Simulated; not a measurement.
**SrGeB in the AlB2 type: electron–phonon coupling and resistivity**

Wanted: the electron–phonon coupling λ, α²F(ω) and the phonon-limited resistivity of SrGeB in the AlB2 type, on meshes from cheap to dear.

Main program and level: unnamed code; DFT PBE, scalar-relativistic, plane waves, PAW; PAW set soft_1.

The structure was built from a prototype and need not be the compound's stable phase.

## Step 1: The starting structure

It takes space group P-6m2 (No. 187, hexagonal). The conventional cell has a = 4.552 Å, b = 4.552 Å, c = 4.780 Å, α = 90.00°, β = 90.00°, γ = 120.00°. Sr has 6 Ge at 3.55 Å and 6 B at 3.55 Å nearest. B has 3 Ge at 2.63 Å and 6 Sr at 3.55 Å nearest. Nearest to Ge lie 3 B at 2.63 Å and 6 Sr at 3.55 Å. Farther neighbours are not listed.

## Step 2: Rough relaxation

Large forces or a large pressure at the start call for a first relaxation with loose thresholds.

Contents of input.yaml:

```yaml
crystal:
  lattice:
    - [4.55237, 0.0, 0.0]
    - [-2.27618, 3.94246, 0.0]
    - [0.0, 0.0, 4.77998]
  atoms:
    - { symbol: Sr, position: [0.0, 0.0, 0.0] }
    - { symbol: B, position: [0.33333333, 0.66666667, 0.5] }
    - { symbol: Ge, position: [0.66666667, 0.33333333, 0.5] }
kpoints:
  mp_grid: { grid: [6, 6, 4] }
hamiltonian:
  xc: pbe
  pseudopotentials: { kind: paw, paw: { folder: soft_1 } }
scf:
  occupations: { method: gaussian, width: 0.1 }
output:
  forces: true
  stress: true
  eigenvalues: true
relax:
  adjacent_minimum: "off"
  f_tol: 0.05
  max_steps: 80
  cell: { stress_tol: 0.5 }
```

On the command line:

```sh
$ dft run input.yaml --threads 4 --pin off --max-ram 12288MiB --backend cpu --events-out ev --progress --plain --runs-dir out
```

Numbers of over 12 decimals in the logs are rounded to 6 here.

Output:

```text
The last accepted step is kept in <dir> (removed where the run ends without a failure and the disk answers)
Engine: dft, aarch64-unknown-linux-gnu
Pseudopotentials: kind: paw
Pseudopotential: Sr, paw, valence charge 10, recommended cutoff 420 eV (normal), soft_1/Sr.paw
Pseudopotential: B, paw, valence charge 3, recommended cutoff 420 eV (normal), soft_1/B.paw
Pseudopotential: Ge, paw, valence charge 14, recommended cutoff 420 eV (normal), soft_1/Ge.paw
Functional definition: PBE
  parameter kappa = 0.804
  parameter beta = 0.066725
  exchange = pbe_x(kappa = kappa, mu = beta*pi^2/3)
  correlation = pbe_c(beta = beta)
Crystal: 3 atoms, lattice volume = 85.789 Å³
Basis set: ecut = 420 eV, 1665 PW (Γ), exchange–correlation on 64×64×64 points (8 copies of the dense FFT grid, shifted against one another)
Bands: 18, of which v1, the nominal top of the filled ones, is band 14 counted from 1 (13 counted from 0)
Symmetry: 12 space group operations
Space group: P-6m2 (ITA 187), of the structure as read, at distance tolerance 4.4e-5 Å
k-points: 21 of 144 (time reversal used)
Non-local potential: Sr, projectors of the file, l = 0: 3, l = 1: 2, l = 2: 2
Non-local potential: B, projectors of the file, l = 0: 2, l = 1: 2, l = 2: 1
Non-local potential: Ge, projectors of the file, l = 0: 2, l = 1: 2, l = 2: 3, l = 3: 1
PAW form: soft (Blöchl's): semilocal exchange-correlation on the pseudo side does not see the compensation charge
PAW one-centre angular grid: Sr, 110 points (default); XC on 64 Gauss nodes
PAW one-centre angular grid: B, 110 points (default); XC on 64 Gauss nodes
PAW one-centre angular grid: Ge, 590 points (default); XC on 64 Gauss nodes
Initial density: superposition of atomic densities (chi_scale 0.1, normalization cell, long waves kept (reshape's long-wave potential 0.00 eV rms))
Initial wavefunctions: pseudopotential atomic-orbital guess
Functional: x = pbe(κ = 0.804, μ = 0.219515), c = pbe(β = 0.066725)
SCF iter   1: F=—  HF=-7994.200394 eV  |F-HF|=—  |Δ(HF+E_count)|=         —  Δρ=3.24e-2  dr2=1.85e0  ethr=3.10e-3  ⟨swp⟩=8.5  Hψ=2442  notcnv=0
preconditioner: auto → Kerker (q_TF=auto, 2.250 Å⁻¹)  [metal: Δε(μ)=0.055 eV  Ē_g=5.892 eV  σ=0.100 eV  W_gap=0.30  n_scr=20 (ndim 8)  ℏωp=12.0 eV  f_vac=0.000  D(μ)=3.31/eV (n_scr^D=22)]
SCF iter   2: F=—  HF=-7993.753033 eV  |F-HF|=—  |Δ(HF+E_count)|=   4.47e-1  Δρ=1.67e-2  dr2=4.65e-1  ethr=3.10e-3  ⟨swp⟩=2.4  Hψ=913  notcnv=0  defer=3
SCF iter   3: F=—  HF=-7993.621892 eV  |F-HF|=—  |Δ(HF+E_count)|=   1.31e-1  Δρ=6.64e-3  dr2=5.42e-2  ethr=1.72e-3  ⟨swp⟩=2.8  Hψ=784  notcnv=0  defer=3
SCF iter   4: F=—  HF=-7993.607394 eV  |F-HF|=—  |Δ(HF+E_count)|=   1.45e-2  Δρ=2.60e-3  dr2=7.54e-3  ethr=2.01e-4  ⟨swp⟩=2.2  Hψ=750  notcnv=0  defer=3
SCF iter   5: F=—  HF=-7993.608707 eV  |F-HF|=—  |Δ(HF+E_count)|=   1.31e-3  Δρ=8.76e-4  dr2=9.40e-4  ethr=2.79e-5  ⟨swp⟩=2.9  Hψ=673  notcnv=0  defer=3
SCF iter   6: F=—  HF=-7993.608991 eV  |F-HF|=—  |Δ(HF+E_count)|=   2.84e-4  Δρ=2.74e-4  dr2=1.13e-4  ethr=3.48e-6  ⟨swp⟩=2.1  Hψ=671  notcnv=0  defer=3
SCF iter   7: F=—  HF=-7993.609045 eV  |F-HF|=—  |Δ(HF+E_count)|=   5.36e-5  Δρ=9.36e-5  dr2=1.49e-5  ethr=4.19e-7  ⟨swp⟩=2.3  Hψ=530  notcnv=0  defer=3
SCF iter   8: F=—  HF=-7993.609089 eV  |F-HF|=—  |Δ(HF+E_count)|=   4.38e-5  Δρ=2.29e-5  dr2=5.38e-7  ethr=5.52e-8  ⟨swp⟩=2.1  Hψ=505  notcnv=0  defer=3
SCF iter   9: F=-7993.609089 eV  HF=-7993.609089 eV  |F-HF|=3.01e-9  |Δ(HF+E_count)|=   2.24e-7  Δρ=6.60e-6  dr2=6.04e-8  ethr=3.70e-10  ⟨swp⟩=8.0  Hψ=2073  notcnv=0
SCF 1 converged in 9 iterations: F = -7993.609089 eV  dr2 = 6.04e-8
  greatest PAW one-centre occupation: 0.998 electrons in one spin orbital (limit 2), on the Ge atom at site 2 (counted from 0), in its partial waves of l = 2
relax step   1: F+E_penalty+E_count = -7993.60908907 eV  Δ(F+E_penalty+E_count) = +0.000e0 eV  max|allowed force component| = 7.247e-17 eV/Å  Δτ_max = 0.0000 Å  P = -10.744 GPa  Ω = 85.789 Å³  (9 SCF iters, dr2 threshold 1.00e-7 eV, accepted)
Crystal: 3 atoms, lattice volume = 76.335 Å³
Basis set: ecut = 420 eV, 1497 PW (Γ), exchange–correlation on 64×64×64 points (8 copies of the dense FFT grid, shifted against one another)
Initial density: handed on by an earlier stage of this run
Initial wavefunctions: those handed on with the density
iter 1 solved again at ethr=3.91e-4 eV; its pass at ethr=3.10e-3 eV (dr2=1.05e-1 eV) is discarded
SCF iter   1: F=—  HF=-7994.401510 eV  |F-HF|=—  |Δ(HF+E_count)|=         —  Δρ=7.70e-3  dr2=1.06e-1  ethr=3.91e-4  ⟨swp⟩=1.0  Hψ=2627  notcnv=0
preconditioner: auto → Resta (q_TF=auto, 2.294 Å⁻¹)  ε∞=4.7  [insulator: Δε(μ)=0.148 eV  Ē_g=6.658 eV  σ=0.100 eV  W_gap=0.71  n_scr=20 (ndim 8)  ℏωp=12.8 eV  f_vac=0.000  D(μ)=1.52/eV (n_scr^D=8)  ε∞_Penn≈4.7]
SCF iter   2: F=—  HF=-7994.375902 eV  |F-HF|=—  |Δ(HF+E_count)|=   2.56e-2  Δρ=3.68e-3  dr2=2.29e-2  ethr=3.91e-4  ⟨swp⟩=2.1  Hψ=523  notcnv=0
SCF iter   3: F=—  HF=-7994.370124 eV  |F-HF|=—  |Δ(HF+E_count)|=   5.78e-3  Δρ=1.08e-3  dr2=1.58e-3  ethr=8.49e-5  ⟨swp⟩=2.7  Hψ=641  notcnv=0
SCF iter   4: F=—  HF=-7994.369652 eV  |F-HF|=—  |Δ(HF+E_count)|=   4.72e-4  Δρ=4.27e-4  dr2=2.09e-4  ethr=5.86e-6  ⟨swp⟩=2.0  Hψ=657  notcnv=0
SCF iter   5: F=—  HF=-7994.369690 eV  |F-HF|=—  |Δ(HF+E_count)|=   3.74e-5  Δρ=1.34e-4  dr2=2.50e-5  ethr=7.72e-7  ⟨swp⟩=2.2  Hψ=545  notcnv=0
SCF iter   6: F=—  HF=-7994.369694 eV  |F-HF|=—  |Δ(HF+E_count)|=   3.84e-6  Δρ=3.53e-5  dr2=1.33e-6  ethr=9.26e-8  ⟨swp⟩=2.0  Hψ=642  notcnv=0
SCF iter   7: F=-7994.369694 eV  HF=-7994.369694 eV  |F-HF|=1.63e-9  |Δ(HF+E_count)|=   9.61e-7  Δρ=1.10e-5  dr2=9.31e-8  ethr=1.11e-9  ⟨swp⟩=7.6  Hψ=2096  notcnv=0
SCF 2 converged in 7 iterations: F = -7994.369694 eV  dr2 = 9.31e-8
relax step   2: F+E_penalty+E_count = -7994.36969449 eV  Δ(F+E_penalty+E_count) = -7.606e-1 eV  max|allowed force component| = 2.413e-16 eV/Å  Δτ_max = 0.0000 Å  P = -11.218 GPa  Ω = 76.335 Å³  energy of the carried Pulay correction = +1.111e-3 eV  (7 SCF iters, dr2 threshold 3.00e-7 eV, accepted)
Crystal: 3 atoms, lattice volume = 68.002 Å³
Basis set: ecut = 420 eV, 1299 PW (Γ), exchange–correlation on 64×64×64 points (8 copies of the dense FFT grid, shifted against one another)
iter 1 solved again at ethr=2.17e-4 eV; its pass at ethr=3.10e-3 eV (dr2=5.85e-2 eV) is discarded
SCF iter   1: F=—  HF=-7995.065506 eV  |F-HF|=—  |Δ(HF+E_count)|=         —  Δρ=7.09e-3  dr2=5.95e-2  ethr=2.17e-4  ⟨swp⟩=1.6  Hψ=2664  notcnv=0
preconditioner: auto → Resta (q_TF=auto, 2.339 Å⁻¹)  ε∞=4.5  [insulator: Δε(μ)=0.124 eV  Ē_g=7.225 eV  σ=0.100 eV  W_gap=0.61  n_scr=20 (ndim 8)  ℏωp=13.5 eV  f_vac=0.000  D(μ)=1.07/eV (n_scr^D=2)  ε∞_Penn≈4.5]
SCF iter   2: F=—  HF=-7995.051655 eV  |F-HF|=—  |Δ(HF+E_count)|=   1.39e-2  Δρ=2.93e-3  dr2=7.06e-3  ethr=2.17e-4  ⟨swp⟩=2.0  Hψ=523  notcnv=0
SCF iter   3: F=—  HF=-7995.050440 eV  |F-HF|=—  |Δ(HF+E_count)|=   1.21e-3  Δρ=1.27e-3  dr2=1.47e-3  ethr=2.62e-5  ⟨swp⟩=2.0  Hψ=626  notcnv=0
SCF iter   4: F=—  HF=-7995.050321 eV  |F-HF|=—  |Δ(HF+E_count)|=   1.19e-4  Δρ=4.77e-4  dr2=2.10e-4  ethr=5.45e-6  ⟨swp⟩=2.0  Hψ=641  notcnv=0
SCF iter   5: F=—  HF=-7995.050345 eV  |F-HF|=—  |Δ(HF+E_count)|=   2.34e-5  Δρ=1.53e-4  dr2=2.61e-5  ethr=7.77e-7  ⟨swp⟩=2.1  Hψ=569  notcnv=0
SCF iter   6: F=—  HF=-7995.050353 eV  |F-HF|=—  |Δ(HF+E_count)|=   8.16e-6  Δρ=3.19e-5  dr2=5.57e-7  ethr=9.67e-8  ⟨swp⟩=2.0  Hψ=484  notcnv=0
SCF iter   7: F=-7995.050353 eV  HF=-7995.050353 eV  |F-HF|=3.82e-8  |Δ(HF+E_count)|=   6.28e-7  Δρ=6.10e-6  dr2=2.50e-8  ethr=1.11e-9  ⟨swp⟩=7.0  Hψ=1970  notcnv=0
SCF 3 converged in 7 iterations: F = -7995.050353 eV  dr2 = 2.50e-8
relax step   3: F+E_penalty+E_count = -7995.05035345 eV  Δ(F+E_penalty+E_count) = -6.807e-1 eV  max|allowed force component| = 2.421e-16 eV/Å  Δτ_max = 0.0000 Å  P = -9.277 GPa  Ω = 68.002 Å³  energy of the carried Pulay correction = +2.206e-3 eV  (7 SCF iters, dr2 threshold 3.00e-7 eV, accepted)
[...]
relax step   4: F+E_penalty+E_count = -7995.52159465 eV  Δ(F+E_penalty+E_count) = -4.712e-1 eV  max|allowed force component| = 1.345e-16 eV/Å  Δτ_max = 0.0000 Å  P = -5.277 GPa  Ω = 60.468 Å³  energy of the carried Pulay correction = +3.303e-3 eV  (7 SCF iters, dr2 threshold 3.00e-7 eV, accepted)
[...]
relax step   5: F+E_penalty+E_count = -7995.64522458 eV  Δ(F+E_penalty+E_count) = -1.236e-1 eV  max|allowed force component| = 8.018e-17 eV/Å  Δτ_max = 0.0000 Å  P = +3.166 GPa  Ω = 54.569 Å³  energy of the carried Pulay correction = +4.252e-3 eV  (7 SCF iters, dr2 threshold 3.00e-7 eV, accepted)
[...]
relax step   6: F+E_penalty+E_count = -7995.66423597 eV  Δ(F+E_penalty+E_count) = -1.901e-2 eV  max|allowed force component| = 1.049e-16 eV/Å  Δτ_max = 0.0000 Å  P = -0.553 GPa  Ω = 56.997 Å³  energy of the carried Pulay correction = +3.858e-3 eV  (6 SCF iters, dr2 threshold 3.00e-7 eV, accepted)
[...]
relax step   7: F+E_penalty+E_count = -7995.66507669 eV  Δ(F+E_penalty+E_count) = -8.407e-4 eV  max|allowed force component| = 2.282e-16 eV/Å  Δτ_max = 0.0000 Å  P = -0.035 GPa  Ω = 56.650 Å³  energy of the carried Pulay correction = +3.914e-3 eV  (5 SCF iters, dr2 threshold 3.00e-7 eV, accepted)
Basis set: ecut = 420 eV, 1107 PW (Γ), exchange–correlation on 50×50×64 points (8 copies of the dense FFT grid, shifted against one another)
Initial wavefunctions: pseudopotential atomic-orbital guess (no wavefunctions were taken with the density)
iter 1 solved again at ethr=3.38e-6 eV; its pass at ethr=3.10e-3 eV (dr2=9.13e-4 eV) is discarded
SCF iter   1: F=—  HF=-7995.663487 eV  |F-HF|=—  |Δ(HF+E_count)|=         —  Δρ=1.18e-4  dr2=1.01e-6  ethr=3.38e-6  ⟨swp⟩=3.6  Hψ=3358  notcnv=0
eigensolver tolerance schedule: the retry pair's looser diagonalisation over-reported the residual by 899.44 of it (diagonalisation noise at 53.62 of the residual, at the tolerance the schedule requests for it); recorded, not acted on — ethr = c·dr2/N_el stays at c = 1.0e-1
preconditioner: auto → Kerker (q_TF=auto, 2.411 Å⁻¹)  [metal: Δε(μ)=0.093 eV  Ē_g=18.949 eV  σ=0.100 eV  W_gap=0.47  n_scr=20 (ndim 8)  ℏωp=24.7 eV  f_vac=0.000  D(μ)=1.46/eV (n_scr^D=8)]
SCF iter   2: F=—  HF=-7995.663533 eV  |F-HF|=—  |Δ(HF+E_count)|=   4.60e-5  Δρ=7.25e-5  dr2=7.12e-7  ethr=3.75e-9  ⟨swp⟩=2.7  Hψ=740  notcnv=0
SCF iter   3: F=—  HF=-7995.663535 eV  |F-HF|=—  |Δ(HF+E_count)|=   1.94e-6  Δρ=2.72e-5  dr2=1.20e-7  ethr=2.64e-9  ⟨swp⟩=2.5  Hψ=563  notcnv=0
SCF iter   4: F=—  HF=-7995.663535 eV  |F-HF|=—  |Δ(HF+E_count)|=   2.25e-7  Δρ=3.49e-6  dr2=7.20e-9  ethr=4.44e-10  ⟨swp⟩=2.0  Hψ=642  notcnv=0
SCF iter   5: F=-7995.663536 eV  HF=-7995.663536 eV  |F-HF|=2.71e-10  |Δ(HF+E_count)|=   4.55e-9  Δρ=9.67e-7  dr2=1.01e-9  ethr=1.11e-11  ⟨swp⟩=6.3  Hψ=1748  notcnv=0
SCF 8 converged in 5 iterations: F = -7995.663536 eV  dr2 = 1.01e-9
relax step   8: F+E_penalty+E_count = -7995.66353550 eV  Δ(F+E_penalty+E_count) = +1.541e-3 eV  max|allowed force component| = 2.190e-16 eV/Å  Δτ_max = 0.0000 Å  P = -0.050 GPa  Ω = 56.650 Å³  stress off target by 5.20e-2 GPa  SCF on the basis re-selected at this cell (its energy is not comparable with the rows above)  (5 SCF iters)
basis re-selected at this cell: Δ(F+E_penalty+E_count) = +1.541e-3 eV, ΔP = -0.015 GPa vs the last step (what re-selecting the basis moved, of the pressure what is left beyond the Pulay correction that the steps carried, after the strain that the cell walked since its last selection, with what the two solves' SCF thresholds leave and, on support functions, any second-order correction that the steps lacked; it is no measure of the basis error at this ecutwfc). The dense FFT grid was sized anew with the basis: this SCF ran on 25×25×32 points, the steps before it on 32×32×32, so part of this shift can come from that change (see relax.cell in the input reference). [rest of the remark cut]
SCF converged after 5 iterations
Free energy (F): -7995.663536 eV
Harris-Foulkes:  -7995.663536 eV  (|F-HF|=2.71e-10)
Internal energy: -7995.656225 eV  (E = F + TS)
E sigma→0 (E₀):  -7995.659880 eV
Entropy (-TS):   -0.007311 eV (-2.437 meV/atom)
Fermi energy:    10.169146 eV
--- Per-component energies (eV) ---
  E_band       = -184.986685
  E_kinetic    = 373.850164
  E_local      = -2866.133330  (includes V_loc(G=0)·N_el)
  E_nonlocal   = 459.757427
  E_hartree    = 1222.938248
  E_xc         = -279.696534
  E_vxc        = -259.462180  (∫ρ·V_xc dr)
  E_paw        = -4783.064691  (= ΣΔE_a)
  E_vpaw       = -338.875171  (= ΣTr[D̂ρ^β])
  E_aug_tail   = 0.000001  (compensation charges beyond the density's cutoff)
  E_ewald      = -2123.307510
  E_smearing   = -0.007311  (= −TS)
  E_closure    = 0.000000  (closes the sum)
  Σ components = -7995.663536   (vs F -7995.663536, Δ=0.00e0)
--- Forces (eV/Å), atoms counted from 1 ---
  atom   1  Sr    -0.00000000     0.00000000    -0.00000000
  atom   2  B     -0.00000000     0.00000000    -0.00000000
  atom   3  Ge     0.00000000    -0.00000000     0.00000000
  max |Σ_I F_I| component: 2.41e-16 eV/Å
--- Stress (GPa, compression-positive) ---
       -0.052000      -0.000000      -0.000000
       -0.000000      -0.052000       0.000000
       -0.000000       0.000000      -0.046157
  P = ⅓ Tr σ = -0.0501 GPa (-0.501 kbar)
--- Band table (eV; the first three rows and the last of 21) ---
  k-point 0: bands = [... 10 lower, 7.5287, 9.0115, 9.0115, 9.5466, 11.8381, 14.0160, 14.0160, 14.9697]
  k-point 1: bands = [... 10 lower, 6.1893, 9.1385, 9.1385, 11.0177, 11.9971, 13.2332, 13.2332, 14.0984]
  k-point 2: bands = [... 10 lower, 5.2905, 9.2818, 9.2818, 12.1484, 12.2294, 12.7868, 12.7868, 13.5233]
  k-point 20: bands = [... 10 lower, 2.7968, 5.8169, 8.9159, 9.2229, 13.8825, 15.1683, 15.2346, 15.7291]
--- Relaxed structure (7 steps of the walk, 7 accepted, 1 SCFs on fresh bases) ---
  F+E_penalty+E_count = -7995.66353550 eV   max|allowed force component| = 2.190e-16 eV/Å   (the final SCF, on the basis selected at the relaxed cell)
  cell:  # Å, volume = 56.6498 Å³
    - [3.711739, -2.3536921829509497e-6, -1.6117884176333793e-17]
    - [-1.855867, 3.214461, 8.058933236788015e-18]
    - [-1.6923765605932353e-17, 0, 4.748023]
  atoms:
    - { symbol: Sr, position: [0, 0, 0] }
    - { symbol: B, position: [0.333333, 0.666667, 0.5] }
    - { symbol: Ge, position: [0.666667, 0.333333, 0.5] }
```

Wall time 9.2 s (4 threads of Arm Neoverse V1, shared host); peak memory 0.47 GiB.

The steps of the relaxation:

| step | energy less that of the first step (eV) | largest force component (eV/Å) | pressure (GPa) | volume (Å³) |
| --- | --- | --- | --- | --- |
| 1 | 0.0000 | 0.0000 | -10.74 | 85.79 |
| 2 | -0.7606 | 0.0000 | -11.22 | 76.33 |
| 3 | -1.4413 | 0.0000 | -9.28 | 68.00 |
| 4 | -1.9125 | 0.0000 | -5.28 | 60.47 |
| 5 | -2.0361 | 0.0000 | 3.17 | 54.57 |
| 6 | -2.0551 | 0.0000 | -0.55 | 57.00 |
| 7 | -2.0560 | 0.0000 | -0.03 | 56.65 |
| 8* | -2.0544 | 0.0000 | -0.05 | 56.65 |

Relaxation steps marked * repeat the geometry before them on a plane-wave basis chosen anew for their cell, so energy and pressure can jump there.

Forces are held to the 12 operations that the run works with; a distortion that breaks them can't arise in this run.

| cell as run | before | after | change |
| --- | --- | --- | --- |
| a (Å) | 4.552 | 3.712 | -18.5 % |
| b (Å) | 4.552 | 3.712 | -18.5 % |
| c (Å) | 4.780 | 4.748 | -0.7 % |
| volume (Å³/atom) | 28.60 | 18.88 | -34.0 % |

Final coordinates:

```
Sr B Ge
1.0
     3.71174    0.00000    0.00000
    -1.85587    3.21446    0.00000
     0.00000    0.00000    4.74802
Sr B Ge
1 1 1
Direct
  0.00000 0.00000 0.00000
  0.33333 0.66667 0.50000
  0.66667 0.33333 0.50000
```

Numbers from this step:

```yaml
pressure: -0.05005 GPa
volume_per_atom: 18.88 Å³/atom
metallic_on_mesh: yes
gap_on_the_k_mesh: 0 eV
```

The largest force is now zero by symmetry and the largest stress component 0.052 GPa.

## Step 3: Relaxing cell and atoms

The structure is brought to rest under this functional.

input.yaml, the sections that differ from step 2:

```yaml
crystal:
  lattice:
    - [3.7117387112, -2.3537e-06, 0.0]
    - [-1.8558673172, 3.214461193, 0.0]
    - [0.0, 0.0, 4.7480229224]
  atoms:
    - { symbol: Sr, position: [0.0, 0.0, 0.0] }
    - { symbol: B, position: [0.3333333333, 0.6666666667, 0.5] }
    - { symbol: Ge, position: [0.6666666667, 0.3333333333, 0.5] }
kpoints:
  mp_grid: { grid: [9, 9, 6] }
relax:
  adjacent_minimum: "off"
  f_tol: 0.005
  max_steps: 80
  cell: { stress_tol: 0.05 }
# hamiltonian, scf, output: as in step 2
```

Output:

```text
[the first part of the log is left out]
  E_vxc        = -259.592486  (∫ρ·V_xc dr)
  E_paw        = -4783.029988  (= ΣΔE_a)
  E_vpaw       = -338.823256  (= ΣTr[D̂ρ^β])
  E_aug_tail   = 0.000001  (compensation charges beyond the density's cutoff)
  E_ewald      = -2126.273023
  E_smearing   = -0.005593  (= −TS)
  E_closure    = -0.000000  (closes the sum)
  Σ components = -7995.661861   (vs F -7995.661861, Δ=0.00e0)
[...]
--- Stress (GPa, compression-positive) ---
        0.033351       0.000000      -0.000000
        0.000000       0.033351       0.000000
       -0.000000       0.000000      -0.005727
  P = ⅓ Tr σ = 0.0203 GPa (0.203 kbar)
--- Band table (eV; the first three rows and the last of 48) ---
[...]
--- Relaxed structure (3 steps of the walk, 3 accepted, 1 SCFs on fresh bases) ---
[...]
cell:  # Å, volume = 56.4600 Å³
    - [3.714201, -2.35528248714962e-6, 2.752269907991507e-19]
    - [-1.857099, 3.216594, -1.376133442526902e-19]
    - [3.520679020929223e-19, 0, 4.725846]
  atoms:
    - { symbol: Sr, position: [0, 0, 0] }
    - { symbol: B, position: [0.333333, 0.666667, 0.500000] }
    - { symbol: Ge, position: [0.666667, 0.333333, 0.500000] }
```

It took 6.6 s on 4 threads; peak memory 0.48 GiB; 24 s of CPU time.

Relaxation path:

| step | energy less that of the first step (eV) | largest force component (eV/Å) | pressure (GPa) | volume (Å³) |
| --- | --- | --- | --- | --- |
| 1 | 0.0000 | 0.0000 | -0.16 | 56.65 |
| 2 | -0.0004 | 0.0000 | 0.23 | 56.28 |
| 3 | -0.0006 | 0.0000 | 0.02 | 56.46 |
| 4 | -0.0005 | 0.0000 | 0.02 | 56.46 |

The log counts 1 steps on a newly chosen plane-wave basis, not all of them marked here; energy and pressure can jump at such steps.

| conventional cell, symmetrised | before | after | change |
| --- | --- | --- | --- |
| a (Å) | 3.712 | 3.714 | +0.1 % |
| b (Å) | 3.712 | 3.714 | +0.1 % |
| c (Å) | 4.748 | 4.726 | -0.5 % |
| volume (Å³/atom) | 18.88 | 18.82 | -0.3 % |

Final coordinates:

```xyz
3
Lattice="3.7142 0.0000 0.0000 -1.8571 3.2166 0.0000 0.0000 0.0000 4.7258" Properties=species:S:1:pos:R:3 pbc="T T T"
Sr    0.0000    0.0000    0.0000
B     0.0000    2.1444    2.3629
Ge    1.8571    1.0722    2.3629
```

This step gave:

```
pressure        : 0.02033 GPa
volume per atom : 18.82 Å³/atom
```

The largest force is now zero by symmetry and the largest stress component 0.033 GPa.

(Part 1 of 3 ends here.)

[Logs are printed without paths, hosts, clocks, repeated set-up lines and the standing remarks that a program may print on its own settings, such as how far it seeks lower states.]

[Hosts, paths, dates, database ids (printed as entryN), source tags and the programs' standing remarks are cut or masked in the printed files.]
